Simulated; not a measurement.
# Converging the field response of a BaCeO3 (001), BaO faces film, part 2 of 3

Which settings does the induced dipole of a BaCeO3 (001), BaO faces film need, and which can be cut?

Plane-wave DFT, PBE, built-in PAW (the session's first sound run).

So far, equivalent conductor thickness p/(ε₀AE) (Å): step 2 (run, setting first choice) 10.3; step 4 (run, box 26.9 Å) 10.3; step 5 (single point, box 26.9 Å (run 2)) 10.3; step 6 (single point, box 26.9 Å (run 3)) 12.2; step 7 (single point, box 26.9 Å (run 4)) 10.4.

## Step 8: Run, box 26.9 Å (run 2)

Contents of input.yaml:

```yaml
crystal:
  lattice:
    - [4.44, 0.0, 0.0]
    - [0.0, 4.44, 0.0]
    - [0.0, 0.0, 26.88]
  atoms:
    - { symbol: Ba, position: [0.0, 0.0, 0.3348214286] }
    - { symbol: O, position: [0.5, 0.5, 0.3348214286] }
    - { symbol: Ce, position: [0.5, 0.5, 0.4174107143] }
    - { symbol: O, position: [0.0, 0.5, 0.4174107143] }
    - { symbol: O, position: [0.5, 0.0, 0.4174107143] }
    - { symbol: Ba, position: [0.0, 0.0, 0.5] }
    - { symbol: O, position: [0.5, 0.5, 0.5] }
    - { symbol: Ce, position: [0.5, 0.5, 0.5825892857] }
    - { symbol: O, position: [0.0, 0.5, 0.5825892857] }
    - { symbol: O, position: [0.5, 0.0, 0.5825892857] }
    - { symbol: Ba, position: [0.0, 0.0, 0.6651785714] }
    - { symbol: O, position: [0.5, 0.5, 0.6651785714] }
kpoints:
  mp_grid: { grid: [3, 3, 1] }
hamiltonian:
  xc: pbe
scf:
  occupations: { method: fixed }
  convergence: { dr2_threshold: 1.0e-10 }
efield:
  axis: 3
  dipole_correction: true
  ramp_position: 0.97
  ramp_width: 0.06
  amplitude: 0.1
output:
  write_potential: true
  write_density: true
  volumetric_format: npy
```

Launch:

```bash
> dft run input.yaml --threads 4 --pin off --max-ram 6144MiB --backend cpu --events-out ev --progress --plain --runs-dir out
```

Numbers of over 12 decimals in the logs are rounded to 6 here.

What it wrote:

```text
[...]
Crystal: 12 atoms, lattice volume = 529.902 Å³
Basis set: ecut = 420 eV, 10433 PW (Γ)
Bands: 60, of which v1, the nominal top of the filled ones, is band 48 counted from 1 (47 counted from 0)
Symmetry: 8 space group operations
k-points: 3 of 9
[...]
Work function:   not extracted (applied field tilts the vacuum); planar V_es + V_field profile in the machine report
[...]
--- Band table (eV) ---
  k-point 0: bands = [... 44 lower, 1.9213, 2.0126, 2.0331, 2.0331, 3.6898, 4.1444, 4.4645, 4.5557, ... 8 higher]
  k-point 1: bands = [... 44 lower, 1.5068, 1.8486, 1.9348, 1.9406, 4.4124, 4.4642, 4.5508, 4.6717, ... 8 higher]
  k-point 2: bands = [... 44 lower, 1.4128, 1.4204, 1.5801, 1.9349, 4.4519, 4.5406, 4.6379, 4.6476, ... 8 higher]
[key lines of the parts left out:]
SCF converged after 21 iterations
Free energy (F): -34988.943457 eV
Fermi energy:    2.033149 eV
Dipole field:    D = 0.038286 V/Å  (p = 0.112118 e·Å, saw-weighted, corrected)
```

The job ended after 5.7 s (4 threads of Arm Neoverse V2, shared host; peak memory 0.75 GiB; 22 s of CPU time).

The dipole corresponds to a conductor 10.291 Å thick, +0.00 % from the first choice, at 0.33 times its CPU time.

## Step 9: Run, box 26.9 Å (run 3)

input.yaml, as its differences from that of step 8:

```diff
@@ -19,3 +19,3 @@
 kpoints:
-  mp_grid: { grid: [3, 3, 1] }
+  mp_grid: { grid: [12, 12, 1] }
 hamiltonian:
```

What it wrote:

```text
[...]
Crystal: 12 atoms, lattice volume = 529.902 Å³
Basis set: ecut = 420 eV, 10433 PW (Γ)
Bands: 60, of which v1, the nominal top of the filled ones, is band 48 counted from 1 (47 counted from 0)
Symmetry: 8 space group operations
k-points: 28 of 144
[...]
k-point 0: bands = [... 44 lower, 1.9254, 2.0073, 2.0370, 2.0370, 3.6880, 4.1423, 4.4431, 4.5340, ... 8 higher]
  k-point 1: bands = [... 44 lower, 1.8861, 1.9169, 1.9994, 2.0264, 3.7390, 4.1932, 4.4443, 4.5332, ... 8 higher]
  k-point 2: bands = [... 44 lower, 1.5048, 1.8961, 1.9780, 1.9999, 3.8859, 4.3376, 4.4461, 4.5315, ... 8 higher]
  k-point 27: bands = [... 44 lower, 1.5845, 1.6458, 1.6458, 1.9362, 4.4397, 4.5298, 4.5499, 4.5653, ... 8 higher]
[key lines of the parts left out:]
SCF converged after 21 iterations
Free energy (F): -34988.918550 eV
Fermi energy:    2.037043 eV
Dipole field:    D = 0.038286 V/Å  (p = 0.112118 e·Å, saw-weighted, corrected)
```

It took 53 s on 4 threads; peak memory 1.5 GiB; 3.5 min of CPU time.

The dipole corresponds to a conductor 10.291 Å thick, +0.00 % from the first choice, at 3.1 times its CPU time.

## Step 10: Single point, box 18.9 Å

The cell differs from the one that the last finished run ended in (c 26.880 → 18.880 Å).

input.yaml, the sections that differ from step 9:

```yaml
crystal:
  lattice:
    - [4.44, 0.0, 0.0]
    - [0.0, 4.44, 0.0]
    - [0.0, 0.0, 18.88]
  atoms:
    - { symbol: Ba, position: [0.0, 0.0, 0.2648305085] }
    - { symbol: O, position: [0.5, 0.5, 0.2648305085] }
    - { symbol: Ce, position: [0.5, 0.5, 0.3824152542] }
    - { symbol: O, position: [0.0, 0.5, 0.3824152542] }
    - { symbol: O, position: [0.5, 0.0, 0.3824152542] }
    - { symbol: Ba, position: [0.0, 0.0, 0.5] }
    - { symbol: O, position: [0.5, 0.5, 0.5] }
    - { symbol: Ce, position: [0.5, 0.5, 0.6175847458] }
    - { symbol: O, position: [0.0, 0.5, 0.6175847458] }
    - { symbol: O, position: [0.5, 0.0, 0.6175847458] }
    - { symbol: Ba, position: [0.0, 0.0, 0.7351694915] }
    - { symbol: O, position: [0.5, 0.5, 0.7351694915] }
kpoints:
  mp_grid: { grid: [6, 6, 1] }
# hamiltonian, scf, efield, output: as in step 9
```

What it wrote:

```text
[...]
Crystal: 12 atoms, lattice volume = 372.193 Å³
Basis set: ecut = 420 eV, 7351 PW (Γ)
Bands: 60, of which v1, the nominal top of the filled ones, is band 48 counted from 1 (47 counted from 0)
Symmetry: 8 space group operations
k-points: 10 of 36
[...]
k-point 0: bands = [... 44 lower, 4.0344, 4.1184, 4.1465, 4.1465, 5.7735, 6.3480, 6.5522, 6.6436, ... 8 higher]
  k-point 1: bands = [... 44 lower, 3.6140, 4.0051, 4.0887, 4.1095, 5.9761, 6.5303, 6.5552, 6.6412, ... 8 higher]
  k-point 2: bands = [... 44 lower, 3.6178, 3.9613, 4.0381, 4.0538, 6.5036, 6.5519, 6.6388, 6.7583, ... 8 higher]
  k-point 9: bands = [... 44 lower, 3.6939, 3.7550, 3.7550, 4.0454, 6.5488, 6.6394, 6.6590, 6.6743, ... 8 higher]
[key lines of the parts left out:]
SCF converged after 20 iterations
Free energy (F): -34988.918600 eV
Fermi energy:    4.146539 eV
Dipole field:    D = 0.053973 V/Å  (p = 0.111016 e·Å, saw-weighted, corrected)
```

Wall time 12 s (4 threads); peak memory 0.86 GiB.

The dipole corresponds to a conductor 10.190 Å thick, -0.98 % from the first choice, at 0.68 times its CPU time.

## Step 11: Single point, box 22.9 Å

The cell differs from the one that the last finished run ended in (c 18.880 → 22.880 Å).

input.yaml, the sections that differ from step 10:

```yaml
crystal:
  lattice:
    - [4.44, 0.0, 0.0]
    - [0.0, 4.44, 0.0]
    - [0.0, 0.0, 22.88]
  atoms:
    - { symbol: Ba, position: [0.0, 0.0, 0.3059440559] }
    - { symbol: O, position: [0.5, 0.5, 0.3059440559] }
    - { symbol: Ce, position: [0.5, 0.5, 0.402972028] }
    - { symbol: O, position: [0.0, 0.5, 0.402972028] }
    - { symbol: O, position: [0.5, 0.0, 0.402972028] }
    - { symbol: Ba, position: [0.0, 0.0, 0.5] }
    - { symbol: O, position: [0.5, 0.5, 0.5] }
    - { symbol: Ce, position: [0.5, 0.5, 0.597027972] }
    - { symbol: O, position: [0.0, 0.5, 0.597027972] }
    - { symbol: O, position: [0.5, 0.0, 0.597027972] }
    - { symbol: Ba, position: [0.0, 0.0, 0.6940559441] }
    - { symbol: O, position: [0.5, 0.5, 0.6940559441] }
# kpoints, hamiltonian, scf, efield, output: as in step 10
```

What it wrote:

```text
[...]
Crystal: 12 atoms, lattice volume = 451.047 Å³
Basis set: ecut = 420 eV, 8869 PW (Γ)
Bands: 60, of which v1, the nominal top of the filled ones, is band 48 counted from 1 (47 counted from 0)
Symmetry: 8 space group operations
k-points: 10 of 36
[...]
k-point 0: bands = [... 44 lower, 2.7952, 2.8773, 2.9069, 2.9069, 4.5710, 5.0130, 5.3129, 5.4037, ... 8 higher]
  k-point 1: bands = [... 44 lower, 2.3747, 2.7659, 2.8479, 2.8697, 4.7693, 5.2062, 5.3159, 5.4013, ... 8 higher]
  k-point 2: bands = [... 44 lower, 2.3784, 2.7222, 2.7982, 2.8140, 5.2899, 5.3126, 5.3989, 5.5189, ... 8 higher]
  k-point 9: bands = [... 44 lower, 2.4543, 2.5156, 2.5156, 2.8061, 5.3094, 5.3996, 5.4197, 5.4350, ... 8 higher]
[key lines of the parts left out:]
SCF converged after 21 iterations
Free energy (F): -34988.918578 eV
Fermi energy:    2.906875 eV
Dipole field:    D = 0.044936 V/Å  (p = 0.112010 e·Å, saw-weighted, corrected)
```

Run time: 15 s. Hardware: 4 threads; peak memory 0.99 GiB.

The dipole corresponds to a conductor 10.281 Å thick, -0.09 % from the first choice, at 0.86 times its CPU time.

## Step 12: Run, box 34.9 Å

The cell differs from the one that the last finished run ended in (c 22.880 → 34.880 Å).

input.yaml, the sections that differ from step 11:

```yaml
crystal:
  lattice:
    - [4.44, 0.0, 0.0]
    - [0.0, 4.44, 0.0]
    - [0.0, 0.0, 34.88]
  atoms:
    - { symbol: Ba, position: [0.0, 0.0, 0.372706422] }
    - { symbol: O, position: [0.5, 0.5, 0.372706422] }
    - { symbol: Ce, position: [0.5, 0.5, 0.436353211] }
    - { symbol: O, position: [0.0, 0.5, 0.436353211] }
    - { symbol: O, position: [0.5, 0.0, 0.436353211] }
    - { symbol: Ba, position: [0.0, 0.0, 0.5] }
    - { symbol: O, position: [0.5, 0.5, 0.5] }
    - { symbol: Ce, position: [0.5, 0.5, 0.563646789] }
    - { symbol: O, position: [0.0, 0.5, 0.563646789] }
    - { symbol: O, position: [0.5, 0.0, 0.563646789] }
    - { symbol: Ba, position: [0.0, 0.0, 0.627293578] }
    - { symbol: O, position: [0.5, 0.5, 0.627293578] }
# kpoints, hamiltonian, scf, efield, output: as in step 11
```

What it wrote:

```text
[...]
Crystal: 12 atoms, lattice volume = 687.610 Å³
Basis set: ecut = 420 eV, 13573 PW (Γ)
Bands: 60, of which v1, the nominal top of the filled ones, is band 48 counted from 1 (47 counted from 0)
Symmetry: 8 space group operations
k-points: 10 of 36
[...]
k-point 0: bands = [... 44 lower, 0.7850, 0.8669, 0.8967, 0.8967, 2.5421, 3.0012, 3.3027, 3.3542, ... 8 higher]
  k-point 1: bands = [... 44 lower, 0.3644, 0.7557, 0.8376, 0.8595, 2.7401, 3.1971, 3.3057, 3.3911, ... 8 higher]
  k-point 2: bands = [... 44 lower, 0.3681, 0.7120, 0.7879, 0.8038, 3.2660, 3.3024, 3.3887, 3.5087, ... 8 higher]
  k-point 9: bands = [... 44 lower, 0.4441, 0.5054, 0.5054, 0.7959, 3.2992, 3.3893, 3.4095, 3.4249, ... 8 higher]
[key lines of the parts left out:]
SCF converged after 22 iterations
Free energy (F): -34988.918988 eV
Fermi energy:    0.896674 eV
Dipole field:    D = 0.029504 V/Å  (p = 0.112115 e·Å, saw-weighted, corrected)
```

Run time: 24 s. Hardware: 4 threads; peak memory 1.4 GiB.

The dipole corresponds to a conductor 10.291 Å thick, -0.00 % from the first choice, at 1.4 times its CPU time.

## Step 13: Single point, box 26.9 Å (run 5)

input.yaml, the sections that differ from step 12:

```yaml
crystal:
  lattice:
    - [4.44, 0.0, 0.0]
    - [0.0, 4.44, 0.0]
    - [0.0, 0.0, 26.88]
  atoms:
    - { symbol: Ba, position: [0.0, 0.0, 0.3348214286] }
    - { symbol: O, position: [0.5, 0.5, 0.3348214286] }
    - { symbol: Ce, position: [0.5, 0.5, 0.4174107143] }
    - { symbol: O, position: [0.0, 0.5, 0.4174107143] }
    - { symbol: O, position: [0.5, 0.0, 0.4174107143] }
    - { symbol: Ba, position: [0.0, 0.0, 0.5] }
    - { symbol: O, position: [0.5, 0.5, 0.5] }
    - { symbol: Ce, position: [0.5, 0.5, 0.5825892857] }
    - { symbol: O, position: [0.0, 0.5, 0.5825892857] }
    - { symbol: O, position: [0.5, 0.0, 0.5825892857] }
    - { symbol: Ba, position: [0.0, 0.0, 0.6651785714] }
    - { symbol: O, position: [0.5, 0.5, 0.6651785714] }
efield:
  axis: 3
  dipole_correction: true
  ramp_position: 0.97
  ramp_width: 0.06
  amplitude: 0.005
# kpoints, hamiltonian, scf, output: as in step 12
```

What it wrote:

```text
[...]
Crystal: 12 atoms, lattice volume = 529.902 Å³
Basis set: ecut = 420 eV, 10433 PW (Γ)
Bands: 60, of which v1, the nominal top of the filled ones, is band 48 counted from 1 (47 counted from 0)
Symmetry: 8 space group operations
k-points: 10 of 36
[...]
k-point 0: bands = [... 44 lower, 1.9464, 2.0037, 2.0200, 2.0200, 3.9038, 3.9488, 4.4731, 4.5079, ... 8 higher]
  k-point 1: bands = [... 44 lower, 1.4801, 1.9190, 1.9738, 1.9810, 4.1081, 4.1376, 4.4832, 4.4983, ... 8 higher]
  k-point 2: bands = [... 44 lower, 1.4988, 1.8802, 1.9204, 1.9238, 4.4784, 4.4975, 4.6055, 4.6250, ... 8 higher]
  k-point 9: bands = [... 44 lower, 1.5553, 1.6278, 1.6278, 1.9307, 4.4707, 4.5026, 4.5896, 4.5980, ... 8 higher]
[key lines of the parts left out:]
SCF converged after 20 iterations
Free energy (F): -34988.913003 eV
Fermi energy:    2.020049 eV
Dipole field:    D = 0.001913 V/Å  (p = 0.005602 e·Å, saw-weighted, corrected)
```

The job ended after 18 s (4 threads; peak memory 1.1 GiB).

The dipole corresponds to a conductor 10.284 Å thick, -0.06 % from the first choice, at 1.0 times its CPU time.

## Step 14: Single point, box 26.9 Å (run 6)

input.yaml, as its differences from that of step 13:

```diff
@@ -30,3 +30,3 @@
   ramp_width: 0.06
-  amplitude: 0.005
+  amplitude: 0.03
 output:
```

What it wrote:

```text
[...]
Crystal: 12 atoms, lattice volume = 529.902 Å³
Basis set: ecut = 420 eV, 10433 PW (Γ)
Bands: 60, of which v1, the nominal top of the filled ones, is band 48 counted from 1 (47 counted from 0)
Symmetry: 8 space group operations
k-points: 10 of 36
[...]
k-point 0: bands = [... 44 lower, 1.9442, 2.0040, 2.0219, 2.0219, 3.8550, 3.9957, 4.4689, 4.5117, ... 8 higher]
  k-point 1: bands = [... 44 lower, 1.4833, 1.9164, 1.9742, 1.9832, 4.0538, 4.1901, 4.4760, 4.5052, ... 8 higher]
  k-point 2: bands = [... 44 lower, 1.4997, 1.8766, 1.9236, 1.9242, 4.4720, 4.5034, 4.5584, 4.6659, ... 8 higher]
  k-point 9: bands = [... 44 lower, 1.5605, 1.6295, 1.6295, 1.9312, 4.4662, 4.5067, 4.5807, 4.5929, ... 8 higher]
[key lines of the parts left out:]
SCF converged after 21 iterations
Free energy (F): -34988.913493 eV
Fermi energy:    2.021916 eV
Dipole field:    D = 0.011479 V/Å  (p = 0.033615 e·Å, saw-weighted, corrected)
```

It took 18 s on 4 threads; peak memory 1.1 GiB.

The dipole corresponds to a conductor 10.285 Å thick, -0.06 % from the first choice, at 1.0 times its CPU time.

## Step 15: Single point, box 26.9 Å (run 7)

input.yaml, as its differences from that of step 14:

```diff
@@ -30,3 +30,3 @@
   ramp_width: 0.06
-  amplitude: 0.03
+  amplitude: 0.3
 output:
```

What it wrote:

```text
[...]
Crystal: 12 atoms, lattice volume = 529.902 Å³
Basis set: ecut = 420 eV, 10433 PW (Γ)
Bands: 60, of which v1, the nominal top of the filled ones, is band 48 counted from 1 (47 counted from 0)
Symmetry: 8 space group operations
k-points: 10 of 36
[...]
k-point 0: bands = [... 44 lower, 1.8334, 2.0316, 2.0944, 2.0944, 3.1008, 3.9856, 4.3442, 4.5199, ... 8 higher]
  k-point 1: bands = [... 44 lower, 1.5796, 1.8024, 2.0057, 2.0585, 3.3011, 4.1901, 4.3453, 4.5966, ... 8 higher]
  k-point 2: bands = [... 44 lower, 1.5633, 1.7557, 1.9573, 2.0054, 3.8727, 4.3422, 4.5596, 4.5942, ... 8 higher]
  k-point 9: bands = [... 44 lower, 1.6459, 1.7299, 1.7299, 1.9720, 4.3400, 4.4488, 4.4650, 4.4650, ... 8 higher]
[key lines of the parts left out:]
SCF converged after 21 iterations
Free energy (F): -34988.963576 eV
Fermi energy:    2.094405 eV
Dipole field:    D = 0.115602 V/Å  (p = 0.338532 e·Å, saw-weighted, corrected)
```

It took 18 s on 4 threads; peak memory 1.1 GiB; 69 s of CPU time.

The dipole corresponds to a conductor 10.358 Å thick, +0.65 % from the first choice, at 1.0 times its CPU time.

## Step 16: Single point, box 26.9 Å (run 8)

input.yaml, as its differences from that of step 15:

```diff
@@ -24,3 +24,3 @@
   occupations: { method: fixed }
-  convergence: { dr2_threshold: 1.0e-10 }
+  convergence: { dr2_threshold: 0.0001 }
 efield:
@@ -30,3 +30,3 @@
   ramp_width: 0.06
-  amplitude: 0.3
+  amplitude: 0.1
 output:
```

What it wrote:

```text
[...]
Crystal: 12 atoms, lattice volume = 529.902 Å³
Basis set: ecut = 420 eV, 10433 PW (Γ)
Bands: 60, of which v1, the nominal top of the filled ones, is band 48 counted from 1 (47 counted from 0)
Symmetry: 8 space group operations
k-points: 10 of 36
[...]
k-point 0: bands = [... 44 lower, 1.9246, 2.0069, 2.0362, 2.0362, 3.6889, 4.1426, 4.4403, 4.5312, ... 8 higher]
  k-point 1: bands = [... 44 lower, 1.5045, 1.8952, 1.9776, 1.9990, 3.8868, 4.3380, 4.4433, 4.5288, ... 8 higher]
  k-point 2: bands = [... 44 lower, 1.5084, 1.8514, 1.9277, 1.9433, 4.4105, 4.4400, 4.5264, 4.6464, ... 8 higher]
  k-point 9: bands = [... 44 lower, 1.5842, 1.6459, 1.6459, 1.9357, 4.4369, 4.5271, 4.5471, 4.5625, ... 8 higher]
[key lines of the parts left out:]
SCF converged after 14 iterations
Free energy (F): -34988.918577 eV
Fermi energy:    2.036206 eV
Dipole field:    D = 0.038236 V/Å  (p = 0.111971 e·Å, saw-weighted, corrected)
```

Elapsed: 16 s, on 4 threads; peak memory 1.1 GiB.

The dipole corresponds to a conductor 10.278 Å thick, -0.13 % from the first choice, at 0.95 times its CPU time.

## Step 17: Single point, box 26.9 Å (run 9)

input.yaml, as its differences from that of step 16:

```diff
@@ -24,3 +24,3 @@
   occupations: { method: fixed }
-  convergence: { dr2_threshold: 0.0001 }
+  convergence: { dr2_threshold: 1.0e-06 }
 efield:
```

What it wrote:

```text
[...]
Crystal: 12 atoms, lattice volume = 529.902 Å³
Basis set: ecut = 420 eV, 10433 PW (Γ)
Bands: 60, of which v1, the nominal top of the filled ones, is band 48 counted from 1 (47 counted from 0)
Symmetry: 8 space group operations
k-points: 10 of 36
[...]
k-point 0: bands = [... 44 lower, 1.9252, 2.0073, 2.0369, 2.0369, 3.6884, 4.1425, 4.4430, 4.5339, ... 8 higher]
  k-point 1: bands = [... 44 lower, 1.5048, 1.8958, 1.9779, 1.9998, 3.8862, 4.3378, 4.4460, 4.5315, ... 8 higher]
  k-point 2: bands = [... 44 lower, 1.5085, 1.8521, 1.9281, 1.9441, 4.4101, 4.4427, 4.5291, 4.6491, ... 8 higher]
  k-point 9: bands = [... 44 lower, 1.5844, 1.6458, 1.6458, 1.9361, 4.4395, 4.5297, 4.5498, 4.5652, ... 8 higher]
[key lines of the parts left out:]
SCF converged after 15 iterations
Free energy (F): -34988.918593 eV
Fermi energy:    2.036930 eV
Dipole field:    D = 0.038296 V/Å  (p = 0.112146 e·Å, saw-weighted, corrected)
```

Run time: 18 s. Hardware: 4 threads; peak memory 1.1 GiB.

The dipole corresponds to a conductor 10.294 Å thick, +0.03 % from the first choice, at 1.00 times its CPU time.

## Step 18: Single point, box 26.9 Å (run 10)

input.yaml, as its differences from that of step 17:

```diff
@@ -24,3 +24,3 @@
   occupations: { method: fixed }
-  convergence: { dr2_threshold: 1.0e-06 }
+  convergence: { dr2_threshold: 1.0e-08 }
 efield:
```

What it wrote:

```text
[...]
Crystal: 12 atoms, lattice volume = 529.902 Å³
Basis set: ecut = 420 eV, 10433 PW (Γ)
Bands: 60, of which v1, the nominal top of the filled ones, is band 48 counted from 1 (47 counted from 0)
Symmetry: 8 space group operations
k-points: 10 of 36
[...]
k-point 0: bands = [... 44 lower, 1.9254, 2.0073, 2.0371, 2.0371, 3.6880, 4.1423, 4.4431, 4.5339, ... 8 higher]
  k-point 1: bands = [... 44 lower, 1.5049, 1.8961, 1.9780, 1.9999, 3.8859, 4.3376, 4.4461, 4.5314, ... 8 higher]
  k-point 2: bands = [... 44 lower, 1.5086, 1.8524, 1.9281, 1.9442, 4.4099, 4.4428, 4.5290, 4.6491, ... 8 higher]
  k-point 9: bands = [... 44 lower, 1.5845, 1.6458, 1.6458, 1.9361, 4.4396, 4.5297, 4.5498, 4.5652, ... 8 higher]
[key lines of the parts left out:]
SCF converged after 19 iterations
Free energy (F): -34988.918593 eV
Fermi energy:    2.037060 eV
Dipole field:    D = 0.038286 V/Å  (p = 0.112117 e·Å, saw-weighted, corrected)
```

Elapsed: 17 s, on 4 threads; peak memory 1.1 GiB.

The dipole corresponds to a conductor 10.291 Å thick, +0.00 % from the first choice, at 1.0 times its CPU time.

[end of part 2 of 3]

[Logs are printed without paths, hosts, clocks, repeated set-up lines and the standing remarks that a program may print on its own settings, such as how far it seeks lower states.]

[Hosts, paths, dates, database ids (printed as entryN), source tags and the programs' standing remarks are cut or masked in the printed files.]

[Maps of the electrostatic potential energy from the program leave out the sawtooth potential of an applied field or a dipole correction, so their vacuum need not be flat; planar profiles and work functions include it.]
